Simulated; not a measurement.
# 1T-ZrSeTe bilayer (AB) in a perpendicular field

Aim: how the 1T-ZrSeTe bilayer (AB) screens a field along its normal, and what the field does to its bands. A positive field points along +c.

Program: an electronic-structure code. Level of theory: plane-wave DFT, r2SCAN-D4, built-in PAW. Results are calculated unless marked as measured.

## Step 1: Set-up

The cell holds 6 atoms: 2 Te, 2 Zr and 2 Se. Cell: a = 3.885 Å, b = 3.885 Å, c = 51.844 Å, α = 90.0°, β = 90.0°, γ = 120.0°. Regions: layer 1: 1T-ZrSeTe, 3 atoms (1 Te, 1 Zr and 1 Se); layer 2: 1T-ZrSeTe, 3 atoms (1 Te, 1 Zr and 1 Se). Vacuum lies along c.

## Step 2: Relaxing the slab

The starting cell is a guess, so the in-plane lattice and the atoms are relaxed first, with the slab cut off from its images along the normal.

File input.yaml:

```yaml
crystal:
  lattice:
    - [3.885, 0.0, 0.0]
    - [-1.9425, 3.3645086937, 0.0]
    - [0.0, 0.0, 51.8439699328]
  atoms:
    - { symbol: Te, position: [0.6666666667, 0.3333333333, 0.3992749789] }
    - { symbol: Zr, position: [0.0, 0.0, 0.4369720709] }
    - { symbol: Se, position: [0.3333333333, 0.6666666667, 0.4691381659] }
    - { symbol: Te, position: [0.0, 0.0, 0.5308618341] }
    - { symbol: Zr, position: [0.3333333333, 0.6666666667, 0.5685589261] }
    - { symbol: Se, position: [0.6666666667, 0.3333333333, 0.6007250211] }
  periodic: [true, true, false]
kpoints:
  mp_grid: { grid: [12, 12, 1] }
hamiltonian:
  xc: r2scan
  dispersion: d4
scf:
  occupations: { method: fermi_dirac, width: 0.05 }
  convergence: { dr2_threshold: 1.0e-09 }
relax:
  f_tol: 0.004
  max_steps: 90
  cell: {}
output:
  write_potential: true
  write_density: true
  volumetric_format: npy
```

Started as:

```bash
dft run input.yaml --threads 4 --pin off --max-ram 12288MiB --backend cpu --events-out ev --progress --plain --runs-dir out
```

Numbers of over 12 decimals in the logs are rounded to 6 here.

Output:

```text
Warning: relax.cell: scf.convergence.dr2_threshold = 1e-9 eV is looser than the 1.43555813095e-10 eV advised for a relaxation that steers and ends on the stress (1e-10 eV for each atom of the cell: 6, times the square of relax.cell.stress_2d_tol = 0.05 N/m over 20.4 Å (the atoms' height at the walk's start and 5 Å past either face), 2.446e-2 GPa, over a crystal's default 0.05). What an SCF threshold leaves in a stress goes as its square root, and in the free energy as the threshold itself, and one threshold admits the most on a small cell: [figures from the program's tests cut] Set scf.convergence.dr2_threshold to 1.43555813095e-10 eV or tighter. [rest of the remark cut]
Engine: dft, x86_64-unknown-linux-gnu
Pseudopotentials: kind: paw
Pseudopotential: Te, paw, valence charge 16, recommended cutoff 500 eV (meta_gga), Te.paw
Pseudopotential: Zr, paw, valence charge 12, recommended cutoff 500 eV (meta_gga), Zr.paw
Pseudopotential: Se, paw, valence charge 16, recommended cutoff 500 eV (meta_gga), Se.paw
Functional definition: r2SCAN
  parameter k0 = 0.174
  parameter k1 = 0.065
  parameter a1 = 4.9479
  exchange = r2scan_x(k0 = k0, k1 = k1, a1 = a1)
  correlation = r2scan_c
Crystal: 6 atoms, lattice volume = 677.659 Å³
Basis set: ecut = 500 eV, 17127 PW (Γ), exchange–correlation on 120×120×1536 points (64 copies of the dense FFT grid, shifted against one another)
Bands: 53, of which v1, the nominal top of the filled ones, is band 44 counted from 1 (43 counted from 0)
Symmetry: 6 space group operations
Space group: P3m1 (ITA 156), of the structure as read, at distance tolerance 8.8e-5 Å
k-points: 19 of 144 (time reversal used)
Non-local potential: Te, projectors of the file, l = 0: 2, l = 1: 2, l = 2: 2, l = 3: 2
Non-local potential: Zr, projectors of the file, l = 0: 3, l = 1: 2, l = 2: 2, l = 3: 2
Non-local potential: Se, projectors of the file, l = 0: 2, l = 1: 2, l = 2: 3, l = 3: 1
PAW form: soft (Blöchl's): semilocal exchange-correlation on the pseudo side does not see the compensation charge
PAW frozen core: Te, regenerated for the run's functional (the file was generated under x = pbe(κ = 0.804, μ = 0.219515), c = pbe(β = 0.066725))
PAW frozen core: Zr, regenerated for the run's functional (the file was generated under x = pbe(κ = 0.804, μ = 0.219515), c = pbe(β = 0.066725))
PAW frozen core: Se, regenerated for the run's functional (the file was generated under x = pbe(κ = 0.804, μ = 0.219515), c = pbe(β = 0.066725))
PAW one-centre angular grid: Te, 590 points (default); XC on 160 Gauss nodes
PAW one-centre angular grid: Zr, 590 points (default); XC on 160 Gauss nodes
PAW one-centre angular grid: Se, 590 points (default); XC on 160 Gauss nodes
Initial density: superposition of atomic densities (neutral atoms: chi_scale 0, normalization atom), corrected by the library's trained network
Initial wavefunctions: pseudopotential atomic-orbital guess
Functional: x = r2scan, c = r2scan; τ floored in thin density (d = 2e-4 eV/Å³)
SCF iter   1: F=—  HF=-33343.987395 eV  |F-HF|=—  |Δ(HF+E_count)|=         —  Δρ=5.06e-3  dr2=1.09e0  dr2_τ=3.16e-2  ethr=1.77e-3  ⟨swp⟩=12.8  Hψ=5006  notcnv=0  defer=9
preconditioner: auto → LDOS  [metal: Δε(μ)=0.058 eV  Ē_g=7.414 eV  σ=0.050 eV  W_gap=0.27  n_scr=86 (ndim 8)  ℏωp=8.1 eV  f_vac=0.727  D(μ)=1.12/eV (n_scr^D=8)  β→1.0]
SCF iter   2: F=—  HF=-33344.597012 eV  |F-HF|=—  |Δ(HF+E_count)|=   6.10e-1  Δρ=1.19e-2  dr2=9.05e0  dr2_τ=1.27e-1  ethr=1.23e-3  ⟨swp⟩=4.3  Hψ=2241  notcnv=0  defer=45  recentre
SCF iter   3: F=—  HF=-33343.932933 eV  |F-HF|=—  |Δ(HF+E_count)|=   6.64e-1  Δρ=1.72e-3  dr2=1.51e-1  dr2_τ=1.02e-3  ethr=1.23e-3  ⟨swp⟩=5.1  Hψ=2487  notcnv=0  defer=38
SCF iter   4: F=—  HF=-33343.929004 eV  |F-HF|=—  |Δ(HF+E_count)|=   3.93e-3  Δρ=6.74e-4  dr2=2.09e-2  dr2_τ=3.29e-4  ethr=1.71e-4  ⟨swp⟩=3.2  Hψ=1507  notcnv=0  defer=38
SCF iter   5: F=—  HF=-33343.927329 eV  |F-HF|=—  |Δ(HF+E_count)|=   1.68e-3  Δρ=2.07e-4  dr2=9.74e-4  dr2_τ=4.48e-5  ethr=2.38e-5  ⟨swp⟩=2.8  Hψ=1357  notcnv=0  defer=38
SCF iter   6: F=—  HF=-33343.927267 eV  |F-HF|=—  |Δ(HF+E_count)|=   6.17e-5  Δρ=7.68e-5  dr2=2.44e-4  dr2_τ=5.58e-6  ethr=1.11e-6  ⟨swp⟩=3.4  Hψ=1893  notcnv=0  defer=38
SCF iter   7: F=—  HF=-33343.927254 eV  |F-HF|=—  |Δ(HF+E_count)|=   1.29e-5  Δρ=2.65e-5  dr2=1.13e-5  dr2_τ=7.37e-7  ethr=2.78e-7  ⟨swp⟩=2.5  Hψ=1261  notcnv=0  defer=38
SCF iter   8: F=—  HF=-33343.927258 eV  |F-HF|=—  |Δ(HF+E_count)|=   3.63e-6  Δρ=1.36e-5  dr2=4.12e-6  dr2_τ=5.46e-8  ethr=1.28e-8  ⟨swp⟩=3.5  Hψ=2073  notcnv=0  defer=38
SCF iter   9: F=—  HF=-33343.927078 eV  |F-HF|=—  |Δ(HF+E_count)|=   1.80e-4  Δρ=3.66e-6  dr2=4.26e-7  dr2_τ=9.55e-9  ethr=4.68e-9  ⟨swp⟩=2.7  Hψ=1532  notcnv=0  defer=38
SCF iter  10: F=—  HF=-33343.927078 eV  |F-HF|=—  |Δ(HF+E_count)|=   1.73e-8  Δρ=1.39e-6  dr2=2.77e-8  dr2_τ=1.53e-9  ethr=4.84e-10  ⟨swp⟩=2.9  Hψ=1381  notcnv=0  defer=38
SCF iter  11: F=—  HF=-33343.927078 eV  |F-HF|=—  |Δ(HF+E_count)|=  1.82e-10  Δρ=3.75e-7  dr2=3.81e-9  dr2_τ=1.02e-10  ethr=3.15e-11  ⟨swp⟩=3.1  Hψ=1889  notcnv=0  defer=38
SCF iter  12: F=-33343.927078 eV  HF=-33343.927078 eV  |F-HF|=1.14e-9  |Δ(HF+E_count)|=  3.57e-10  Δρ=1.43e-7  dr2=1.49e-10  dr2_τ=8.88e-12  ethr=1.14e-12  ⟨swp⟩=11.3  Hψ=6763  notcnv=0
SCF 1 converged in 12 iterations: F = -33343.927078 eV  dr2 = 1.49e-10
  greatest PAW one-centre occupation: 1.000 electrons in one spin orbital (limit 2), on the Se atom at site 5 (counted from 0), in its partial waves of l = 2
relax step   1: F+E_penalty+E_count = -33343.92707825 eV  Δ(F+E_penalty+E_count) = +0.000e0 eV  max|allowed force component| = 1.582e0 eV/Å  Δτ_max = 0.0000 Å  P = -4.377 N/m  Ω = 677.659 Å³  fix = [c, alpha, beta]  reactions: c -0.000 N/m  (12 SCF iters, accepted)
Crystal: 6 atoms, lattice volume = 674.080 Å³
Basis set: ecut = 500 eV, 17043 PW (Γ), exchange–correlation on 120×120×1536 points (64 copies of the dense FFT grid, shifted against one another)
Initial density: handed on by an earlier stage of this run
Initial wavefunctions: those handed on with the density
iter 1 solved again at ethr=7.88e-4 eV; its pass at ethr=3.10e-3 eV (dr2=6.94e-1 eV) is discarded
SCF iter   1: F=—  HF=-33343.780883 eV  |F-HF|=—  |Δ(HF+E_count)|=         —  Δρ=4.95e-3  dr2=6.92e-1  dr2_τ=8.19e-1  ethr=7.88e-4  ⟨swp⟩=2.1  Hψ=5791  notcnv=0
preconditioner: auto → LDOS  [insulator: Δε(μ)=0.307 eV  Ē_g=7.476 eV  σ=0.050 eV  W_gap=0.60  n_scr=86 (ndim 8)  ℏωp=8.1 eV  f_vac=0.734  D(μ)=0.83/eV (n_scr^D=6)  ε∞_Penn≈2.2  β→1.0]
[...]
SCF iter   7: F=—  HF=-33344.340238 eV  |F-HF|=—  |Δ(HF+E_count)|=   1.80e-4  Δρ=8.15e-6  dr2=8.02e-7  dr2_τ=2.61e-8  ethr=6.04e-9  ⟨swp⟩=2.7  Hψ=1511  notcnv=0  defer=9
SCF iter   8: F=—  HF=-33344.340238 eV  |F-HF|=—  |Δ(HF+E_count)|=   1.35e-7  Δρ=3.36e-6  dr2=1.34e-7  dr2_τ=4.31e-9  ethr=9.11e-10  ⟨swp⟩=3.4  Hψ=1797  notcnv=0  defer=9
SCF iter   9: F=—  HF=-33344.340238 eV  |F-HF|=—  |Δ(HF+E_count)|=   2.79e-8  Δρ=1.14e-6  dr2=9.88e-9  dr2_τ=4.00e-10  ethr=1.52e-10  ⟨swp⟩=3.0  Hψ=1454  notcnv=0  defer=9
SCF iter  10: F=—  HF=-33344.340238 eV  |F-HF|=—  |Δ(HF+E_count)|=   7.72e-9  Δρ=3.06e-7  dr2=1.34e-9  dr2_τ=4.50e-11  ethr=1.12e-11  ⟨swp⟩=3.2  Hψ=1995  notcnv=0  defer=9
SCF iter  11: F=-33344.340238 eV  HF=-33344.340238 eV  |F-HF|=1.02e-10  |Δ(HF+E_count)|=   1.08e-9  Δρ=7.99e-8  dr2=7.34e-11  dr2_τ=3.34e-12  ethr=1.14e-12  ⟨swp⟩=10.7  Hψ=6491  notcnv=0
SCF 3 converged in 11 iterations: F = -33344.340238 eV  dr2 = 7.34e-11
relax step   3: F+E_penalty+E_count = -33344.34023815 eV  Δ(F+E_penalty+E_count) = -2.477e-2 eV  max|allowed force component| = 4.160e-2 eV/Å  Δτ_max = 0.0402 Å  P = -0.055 N/m  Ω = 683.371 Å³  energy of the carried Pulay correction = -2.616e-4 eV  fix = [c, alpha, beta]  reactions: c -0.000 N/m  (11 SCF iters, accepted)
[...]
relax step   4: F+E_penalty+E_count = -33344.34058956 eV  Δ(F+E_penalty+E_count) = -3.514e-4 eV  max|allowed force component| = 9.905e-3 eV/Å  Δτ_max = 0.0364 Å  P = +0.035 N/m  Ω = 684.107 Å³  energy of the carried Pulay correction = -2.951e-4 eV  fix = [c, alpha, beta]  reactions: c +0.000 N/m  (10 SCF iters, accepted)
[...]
relax step   5: F+E_penalty+E_count = -33344.34068182 eV  Δ(F+E_penalty+E_count) = -9.227e-5 eV  max|allowed force component| = 5.596e-3 eV/Å  Δτ_max = 0.0149 Å  P = +0.016 N/m  Ω = 684.495 Å³  energy of the carried Pulay correction = -3.128e-4 eV  fix = [c, alpha, beta]  reactions: c +0.000 N/m  (9 SCF iters, accepted)
[...]
relax step   6: F+E_penalty+E_count = -33344.34068906 eV  Δ(F+E_penalty+E_count) = -7.234e-6 eV  max|allowed force component| = 1.314e-3 eV/Å  Δτ_max = 0.0020 Å  P = +0.002 N/m  Ω = 684.467 Å³  energy of the carried Pulay correction = -3.115e-4 eV  fix = [c, alpha, beta]  reactions: c +0.000 N/m  (7 SCF iters, accepted)
Initial wavefunctions: pseudopotential atomic-orbital guess (no wavefunctions were taken with the density)
iter 1 solved again at ethr=1.66e-7 eV; its pass at ethr=3.10e-3 eV (dr2=1.46e-4 eV) is discarded
SCF iter   1: F=—  HF=-33344.340900 eV  |F-HF|=—  |Δ(HF+E_count)|=         —  Δρ=2.02e-5  dr2=9.50e-8  dr2_τ=4.70e-7  ethr=1.66e-7  ⟨swp⟩=6.2  Hψ=9436  notcnv=0
SCF iter   2: F=—  HF=-33344.341012 eV  |F-HF|=—  |Δ(HF+E_count)|=   1.13e-4  Δρ=1.35e-6  dr2=6.91e-8  dr2_τ=5.40e-10  ethr=1.08e-10  ⟨swp⟩=5.3  Hψ=3028  notcnv=0
SCF iter   3: F=—  HF=-33344.341012 eV  |F-HF|=—  |Δ(HF+E_count)|=   3.67e-7  Δρ=1.78e-6  dr2=1.86e-7  dr2_τ=2.14e-9  ethr=7.85e-11  ⟨swp⟩=3.3  Hψ=1810  notcnv=0  recentre
SCF iter   4: F=—  HF=-33344.341012 eV  |F-HF|=—  |Δ(HF+E_count)|=   9.20e-8  Δρ=4.95e-7  dr2=2.02e-9  dr2_τ=2.65e-10  ethr=7.85e-11  ⟨swp⟩=2.9  Hψ=1679  notcnv=0
SCF iter   5: F=—  HF=-33344.341012 eV  |F-HF|=—  |Δ(HF+E_count)|=   3.79e-7  Δρ=2.07e-7  dr2=1.10e-9  dr2_τ=4.26e-11  ethr=1.14e-12  ⟨swp⟩=17.9  Hψ=7813  notcnv=0
SCF iter   6: F=-33344.341012 eV  HF=-33344.341012 eV  |F-HF|=1.06e-9  |Δ(HF+E_count)|=   4.37e-9  Δρ=6.51e-8  dr2=9.94e-11  dr2_τ=8.14e-12  ethr=1.14e-12  ⟨swp⟩=9.3  Hψ=5549  notcnv=0
SCF 7 converged in 6 iterations: F = -33344.341012 eV  dr2 = 9.94e-11
relax step   7: F+E_penalty+E_count = -33344.34101242 eV  Δ(F+E_penalty+E_count) = -3.234e-4 eV  max|allowed force component| = 1.321e-3 eV/Å  Δτ_max = 0.0000 Å  P = +0.003 N/m  Ω = 684.467 Å³  fix = [c, alpha, beta]  reactions: c +0.000 N/m  stress off target by 3.24e-3 N/m on what of the cell is left free  SCF on the basis re-selected at this cell (its energy is not comparable with the rows above)  (6 SCF iters)
basis re-selected at this cell: Δ(F+E_penalty+E_count) = -3.234e-4 eV, ΔP = +0.001 N/m vs the last step (what re-selecting the basis moved, of the pressure what is left beyond the Pulay correction that the steps carried, after the strain that the cell walked since its last selection, with what the two solves' SCF thresholds leave and, on support functions, any second-order correction that the steps lacked; it is no m [...]
WARN: The output density's exchange-correlation potential varies sharply where the density is thin. Do not read a vacuum level from v_tot or v_xc, or from such a field of the output density. On a cell that repeats whose density bears no net charge and no dipole along the vacuum's axis use v_es (v_loc + v_h of the components); under efield.dipole_correction with no amplitude use v_es + v_field, which holds any externa [...]
SCF converged after 6 iterations
Free energy (F): -33344.341012 eV
Harris-Foulkes:  -33344.341012 eV  (|F-HF|=1.06e-9)
Internal energy: -33344.335879 eV  (E = F + TS)
E sigma→0 (E₀):  -33344.338446 eV
Entropy (-TS):   -0.005133 eV (-0.856 meV/atom)
Fermi energy:    -5.031446 eV
--- Per-component energies (eV) ---
  E_band       = -2878.404684
  E_kinetic    = 1261.275775
  E_local      = -471511.425970  (includes V_loc(G=0)·N_el)
  E_nonlocal   = -1655.618536
  E_hartree    = 235182.820419
  E_xc         = -739.667924
  E_vxc        = -857.991071  (∫ρ·V_xc dr)
  E_paw        = -19163.544366  (= ΣΔE_a)
  E_vpaw       = -529.088906  (= ΣTr[D̂ρ^β])
  E_aug_tail   = -0.000478  (compensation charges beyond the density's cutoff)
  E_vtau       = 48.803413  (kinetic-family band-sum trace: ∫τ·v_τ [+ j·A + Jᵃ·Aᵃ] dr)
  E_ewald      = 223285.660289
  E_disp       = -0.545776  (pairwise vdW)
  E_core_change = -3.289313  (= ΣΔE_core)
  E_smearing   = -0.005133  (= −TS)
  E_closure    = 0.000000  (closes the sum)
  Σ components = -33344.341012   (vs F -33344.341012, Δ=0.00e0)
--- Forces (eV/Å), atoms counted from 1 ---
  atom   1  Te     0.00000000     0.00000000    -0.00064764
  atom   2  Zr    -0.00000000    -0.00000000     0.00132294
  atom   3  Se     0.00000000    -0.00000000    -0.00057945
  atom   4  Te     0.00000000     0.00000000    -0.00039349
  atom   5  Zr     0.00000000    -0.00000000     0.00068923
  atom   6  Se     0.00000000    -0.00000000    -0.00038283
  max |Σ_I F_I| component: 8.76e-6 eV/Å
--- 2D stress c σ (N/m, compression-positive) ---
        0.003240       0.000000       0.000000
        0.000000       0.003240      -0.000000
        0.000000      -0.000000       0.000000
  P = ½ c Tr σ = 0.0032 N/m
--- Band table (eV; the first three rows and the last of 19) ---
  k-point 0: bands = [... 40 lower, -5.0888, -5.0888, -5.0266, -5.0266, -4.3647, -4.3647, -4.3507, -4.3507, ... 5 higher]
  k-point 1: bands = [... 40 lower, -5.7389, -5.6657, -5.4130, -5.3529, -4.2588, -4.2227, -4.0285, -3.9956, ... 5 higher]
  k-point 2: bands = [... 40 lower, -6.4608, -6.0527, -5.8509, -5.7897, -4.3730, -4.3012, -3.5620, -3.5165, ... 5 higher]
  k-point 18: bands = [... 40 lower, -7.8113, -7.5102, -7.4643, -7.3484, -3.5978, -3.5883, -3.2777, -3.2470, ... 5 higher]
  the weakly bound empty levels are not read free of the cell's end (no_gap_told)
--- Relaxed structure (6 steps of the walk, 6 accepted, 1 SCFs on fresh bases) ---
  F+E_penalty+E_count = -33344.34101242 eV   max|allowed force component| = 1.321e-3 eV/Å   (the final SCF, on the basis selected at the relaxed cell)
  cell:  # Å, volume = 684.4670 Å³
    - [3.904468, 0.0, 0]
    - [-1.952234, 3.381368, 0]
    - [0, 0, 51.8439699328]
  atoms:
    - { symbol: Te, position: [0.666667, 0.333333, 0.402487] }
    - { symbol: Zr, position: [1.2705326470062277e-18, 0, 0.438258] }
    - { symbol: Se, position: [0.333333, 0.666667, 0.466408] }
    - { symbol: Te, position: [2.010281443243213e-18, 0, 0.532897] }
    - { symbol: Zr, position: [0.333333, 0.666667, 0.568668] }
    - { symbol: Se, position: [0.666667, 0.333333, 0.596813] }
```

It took 4.2 min on 4 threads of Intel Xeon Platinum 8259CL at 2.50GHz (Skylake/Cascade Lake), shared host; peak memory 3.1 GiB.

Step by step:

```csv
step,energy less that of the first step (eV),largest force component (eV/Å),volume (Å³)
1,0.0000,1.5815,677.66
2,-0.3884,0.3985,674.08
3,-0.4132,0.0416,683.37
4,-0.4135,0.0099,684.11
5,-0.4136,0.0056,684.50
6,-0.4136,0.0013,684.47
7*,-0.4139,0.0013,684.47
```

Relaxation steps marked * repeat the geometry before them on a plane-wave basis chosen anew for their cell, so energy and pressure can jump there.

The run keeps the 6 symmetry operations that it works with, so distortions that break them were not tested.

```csv
cell as run,before,after,change
a (Å),3.885,3.904,+0.5 %
b (Å),3.885,3.904,+0.5 %
```

The atoms that moved most (Å, along periodic axes as changes of fractional coordinates times the final cell, across vacuum about the mean position):

```csv
atom,dx,dy,dz,length
Se6,0.000,0.000,-0.203,0.203
Te1,0.000,0.000,0.167,0.167
Se3,0.000,0.000,-0.142,0.142
Te4,0.000,0.000,0.106,0.106
Zr2,0.000,0.000,0.067,0.067
Zr5,0.000,0.000,0.006,0.006
```

The relaxed structure:

```cif
data_structure
_symmetry_space_group_name_H-M 'P 1'
_symmetry_Int_Tables_number 1
_cell_length_a 3.9045
_cell_length_b 3.9045
_cell_length_c 51.8440
_cell_angle_alpha 90.000
_cell_angle_beta 90.000
_cell_angle_gamma 120.000
_cell_volume 684.47
loop_
_atom_site_label
_atom_site_type_symbol
_atom_site_fract_x
_atom_site_fract_y
_atom_site_fract_z
_atom_site_occupancy
Te1 Te 0.66667 0.33333 0.40249 1
Zr2 Zr 0.00000 0.00000 0.43826 1
Se3 Se 0.33333 0.66667 0.46641 1
Te4 Te 0.00000 0.00000 0.53290 1
Zr5 Zr 0.33333 0.66667 0.56867 1
Se6 Se 0.66667 0.33333 0.59681 1
```

This step gave:

| Quantity | Value |
| --- | --- |
| energy at zero smearing | -33344.3384 eV |

The lattice constant a goes from 3.885 to 3.904 Å.

(Part 1 of 4 ends here.)

[Logs are printed without paths, hosts, clocks, repeated set-up lines and the standing remarks that a program may print on its own settings, such as how far it seeks lower states.]

[Hosts, paths, dates, database ids (printed as entryN), source tags and the programs' standing remarks are cut or masked in the printed files.]

[Maps of the electrostatic potential energy from the program leave out the sawtooth potential of an applied field or a dipole correction, so their vacuum need not be flat; planar profiles and work functions include it.]
